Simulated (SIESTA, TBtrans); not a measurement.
# 17 atomic layers of Ge(001), Ge-terminated, between Pd(100) leads (relaxed at zero bias, lead layers held): electron transport, part 3 of 3

Which level of theory is enough for the transmission of 17 atomic layers of Ge(001), Ge-terminated, between Pd(100) leads (relaxed at zero bias, lead layers held)? The current runs along the third cell vector; the first and last atoms are layers of the leads.

SIESTA 5.4.2 and TBtrans 5.4.2; PBE, numerical atomic orbitals (DZP), PseudoDojo norm-conserving files converted to PSML; other levels are named step by step (the session's first sound run).

So far, conductance (G₀): step 5 (T(E) at 0 V, case PBE, DZP, periodic) 0.0600. Also open channels of the lead: step 5 3.16.

In doubt: a PseudoDojo file used here is known to give poor structures and forces (step 7), which bears on pressures, cells, forces and phonons.

### Step 7. Transmission at zero bias, case basis SZP

This step: PBE, numerical atomic orbitals (SZP), PseudoDojo norm-conserving files converted to PSML; Hamiltonian of the periodic cell between leads' self-energies (TBtrans 5.4.2).

File TBT.fdf:

```
TS.Voltage 0 eV
TBT.HS DEV.TSHS
%block TBT.k
  14 0 0 0.0
  0 14 0 0.0
  0 0 1 0.0
%endblock TBT.k
%block TBT.Contour.line
  from -1.02 eV to 1.02 eV
  delta 0.04 eV
  method mid-rule
%endblock TBT.Contour.line
TBT.T.Bulk true
TBT.DOS.Gf true
TBT.T.Eig 0
TBT.Elecs.Eta 0.0001 eV
%include DEV.fdf
```

Run with:

```console
$ OMP_NUM_THREADS=1 mpirun -n 4 tbtrans TBT.fdf > szp.tbt0.out
```

The program printed:

```text
[set-up: chosen lines alone; mixer, timer, moment and ruler lines and repeats of a warning are left out throughout]
                           *  WELCOME TO TBtrans  *
reinit: Reading from file TBT.fdf
reinit: System Label: DEV
tbt: Number of transport k-points = 100
tbt: Electronic temperature (reference)             =  300.0000 K
tbt: No applied bias
tbt:           >> Electrodes <<
tbt: >> Left
tbt:   Chemical shift                               =    0.000000 eV
tbt:   Electronic temperature                       =  300.000000 K
[...]
tbt:   Electronic temperature                       =  300.000000 K
tbt:   Electrode self-energy imaginary Eta          =  0.1000E-03 eV
ts:              >> TBtrans contour <<
 Left principal cell is perfect!
 Right principal cell is perfect!
Region (27): [A]-device
  [ 9 -- 35 ]
  [ 1 -- 8 ]
  [ 9 -- 14 ]
  [ 36 -- 43 ]
  [ 29 -- 35 ]
Region (6): [TRI] device region
tbt: [memory] sum of electrode and sparse: 12.269 MB
tbt: Estimated file size of DEV.TBT.nc: 11.274 MB
[...]
Currents (ensure entire Fermi function window):
Left -> Right, V [V] / I [A]:  0.00000     V /  0.00000     A
Left -> Right, V [V] / P [W]:  0.00000     V /  0.00000     W
```

Elapsed: 4 min, on 4 MPI ranks of Intel Xeon Platinum 8175M at 2.50GHz (Skylake/Cascade Lake), shared host; peak memory 0.24 GiB.

This step gave:

```
transmission at the Fermi level : 0.05963
open channels of the lead       : 3.078
conductance                     : 0.05181 G₀
conductance per area            : 2.59e13 S/m²
```

One spin. Transmission against energy, zero at the Fermi level:

| energy (eV) | transmission |
| --- | --- |
| -1.000 | 0.232 |
| -0.920 | 0.224 |
| -0.880 | 0.213 |
| -0.800 | 0.189 |
| -0.720 | 0.165 |
| -0.680 | 0.186 |
| -0.640 | 0.185 |
| -0.600 | 0.177 |
| -0.520 | 0.109 |
| -0.440 | 0.0714 |
| -0.360 | 0.0689 |
| -0.320 | 0.0602 |
| -0.240 | 0.0510 |
| -0.160 | 0.0450 |
| -0.120 | 0.0448 |
| -0.040 | 0.0539 |
| 0.000 | 0.0596 |
| 0.040 | 0.0409 |
| 0.120 | 0.0422 |
| 0.160 | 0.0512 |
| 0.240 | 0.0424 |
| 0.320 | 0.0237 |
| 0.360 | 0.0247 |
| 0.440 | 0.0293 |
| 0.520 | 0.0434 |
| 0.600 | 0.0530 |
| 0.640 | 0.0641 |
| 0.720 | 0.0922 |
| 0.800 | 0.117 |
| 0.880 | 0.124 |
| 0.920 | 0.137 |
| 1.000 | 0.201 |

The conductance is 0.0518 G0, 14 % under that of the case PBE, DZP, periodic. That is a thermal mean; T at the Fermi level itself gives 0.0596 G0, and T(E) is not smooth near it. Per area that is a resistance of 0.0387 Ω µm².

### Step 8. Levels compared

This step: transmission of one junction over levels of basis, functional and code, with cost (SIESTA post-processed).

The levels are set side by side. They share one geometry, unless a row names other leads, so they differ by the settings that each row names.

Times from shared hosts. Ladder, by row:

| level | program | T at E_F, sum over listed spins | conductance (G0) | r.m.s. of T(E) from the first row | core-minutes, all zero-bias steps |
| --- | --- | --- | --- | --- | --- |
| PBE, DZP, periodic | TBtrans | 0.0692 | 0.05999 | 0 | 247.3 |
| basis SZP | TBtrans | 0.05963 | 0.05181 | 0.01612 | 89.47 |

1e-10 stands for smaller values and for energies where a level's lead has no channel. The transmission by energy, zero at the Fermi level:

| energy (eV) | PBE, DZP, periodic | basis SZP |
| --- | --- | --- |
| -1.000 | 0.230 | 0.232 |
| -0.960 | 0.226 | 0.223 |
| -0.880 | 0.222 | 0.213 |
| -0.840 | 0.223 | 0.212 |
| -0.800 | 0.218 | 0.189 |
| -0.720 | 0.180 | 0.165 |
| -0.680 | 0.204 | 0.186 |
| -0.640 | 0.206 | 0.185 |
| -0.560 | 0.144 | 0.146 |
| -0.520 | 0.112 | 0.109 |
| -0.440 | 0.0806 | 0.0714 |
| -0.400 | 0.0687 | 0.0630 |
| -0.360 | 0.0735 | 0.0689 |
| -0.280 | 0.0738 | 0.0577 |
| -0.240 | 0.0516 | 0.0510 |
| -0.200 | 0.0511 | 0.0472 |
| -0.120 | 0.0666 | 0.0448 |
| -0.080 | 0.0564 | 0.0567 |
| -0.040 | 0.0618 | 0.0539 |
| 0.000 | 0.0692 | 0.0596 |
| 0.040 | 0.0477 | 0.0409 |
| 0.080 | 0.0566 | 0.0441 |
| 0.120 | 0.0527 | 0.0422 |
| 0.200 | 0.0804 | 0.0512 |
| 0.240 | 0.0400 | 0.0424 |
| 0.280 | 0.0254 | 0.0234 |
| 0.360 | 0.0291 | 0.0247 |
| 0.400 | 0.0312 | 0.0266 |
| 0.440 | 0.0351 | 0.0293 |
| 0.520 | 0.0790 | 0.0434 |
| 0.560 | 0.0659 | 0.0551 |
| 0.640 | 0.0811 | 0.0641 |
| 0.680 | 0.0898 | 0.0887 |
| 0.720 | 0.101 | 0.0922 |
| 0.800 | 0.136 | 0.117 |
| 0.840 | 0.143 | 0.120 |
| 0.880 | 0.144 | 0.124 |
| 0.960 | 0.208 | 0.160 |
| 1.000 | 0.233 | 0.201 |

### Step 9. Summary of results

- conductance, PBE, DZP, periodic: 0.0600 G₀
- conductance, basis SZP: 0.0518 G₀
- largest force component left on a free atom in the relaxation shown, at its settings: 0.0693 eV/Å

The conductance is 0.0600 G0 by PBE, DZP, periodic and spans 0.0518 (basis SZP) to 0.0600 G0 (PBE, DZP, periodic) over the 2 levels of the ladder counted here; side tests aren't counted. So the choice matters moderately. In the case PBE, DZP, periodic the junction passes 1.9 % of what the lead's channels allow. Among rungs that give a conductance the cost spans 89 to 247 core-minutes on shared hosts, where costs within about 30 % count as alike and the number of cycles enters too; no other level comes within 10 % of the conductance by PBE, DZP, periodic. In the case basis SZP T(E) doesn't run one way near the Fermi level; it lies from 0.041 to 0.060 within 0.08 eV. The transverse mesh and the energy step were not refined, so the conductance is not shown to be converged. The join to the bulk electrodes is poor in 1 of the transmission runs shown, as the density of states beside them shows, so differences of a few per cent between cases aren't significant. The barrier is strained to the lead's lattice, with one termination and registry; semilocal functionals give it too small a gap. Of the session's 8 records, 1 is not shown: repeated electrode runs and relaxations, cycles of the same form as earlier ones, some side tests of settings, or summaries that rest on unsound runs.

[Logs are printed without paths, hosts, clocks, repeated set-up lines and the standing remarks that a program may print on its own settings, such as how far it seeks lower states.]

[Hosts, paths, dates, database ids (printed as entryN), source tags and the programs' standing remarks are cut or masked in the printed files.]

[The hand estimate by Mott's formula is printed only where it lies within 25 % of the full integral.]
